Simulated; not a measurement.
Computed results, one entry a study.

**Core levels around O_C-V_Si in SiC (F-43m)**

The cell holds 63 atoms: 31 Si, 31 C and 1 O. Its edges and angles: a = 8.658 Å, b = 8.658 Å, c = 8.658 Å, α = 90.0°, β = 90.0°, γ = 90.0°. It derives from SiC (space group F-43m). Nearest the centre at fractional (0.438, 0.438, 0.438): O8 at 1.24 Å, Si34 at 2.39 Å, Si19 at 2.40 Å, Si12 at 2.40 Å, C53 at 2.51 Å, C46 at 2.51 Å, C31 at 2.52 Å, C38 at 3.16 Å.

| Quantity | Value |
| --- | --- |
| method | plane-wave PAW DFT, LDA; core-level binding energies by total-energy differences with a full core hole, atom by atom |
| program | unnamed code |
| settings | cutoff 420 eV, 1×1×1 k-mesh, smearing width 0.01 eV, host energy dense -426.1 eV/atom, host miss at planned k 0.0656834 eV/atom, planned k 1x1x1 Gamma-centred, labelled Si_a: 0, C_b: 62, O_c: 7, Si_d: 33, C_e: 52, C_f: 37, Si_g: 50, PAW set soft 2, cell from the host's, relaxed in a run of its own |
| cost | 1 run, 78 s in all on 4 threads of Arm Neoverse V1, shared host (the runs of this entry) |
| notes | In doubt: the core-hole state may not be the lowest, which bears on core levels. The run is spin-polarised, with a total moment of 2.00 μB a cell (absolute 2.12). One k-point samples the zone, so gaps and level spacings can miss the band edges. What this leaves open: sampling at the zone centre alone can move energies of charged and open-shell states by tenths of an eV or more in cells of this size; the images are only 8.7 Å apart; LDA makes the gap too small and tends to spread out bound carriers. |
| shift of C 1s on C53, 2.5 Å from the centre | -1.05 eV |
| shift of Si 2p on Si34, 2.4 Å from the centre | +0.90 eV |
| shift of Si 2p on Si51, 3.2 Å from the centre | -0.33 eV |
| shift of C 1s on C38, 3.2 Å from the centre | +0.25 eV |

The largest shift is -1.05 eV, on C53: a lower binding energy, as for an atom that has gained charge or whose hole is screened by the defect's electrons. Total-energy differences hold the final-state screening. The far atom is only some ångströms off, so it stands for the bulk roughly; holes see their images.

[Hosts, paths, dates, database ids (printed as entryN), source tags and the programs' standing remarks are cut or masked in the printed files.]
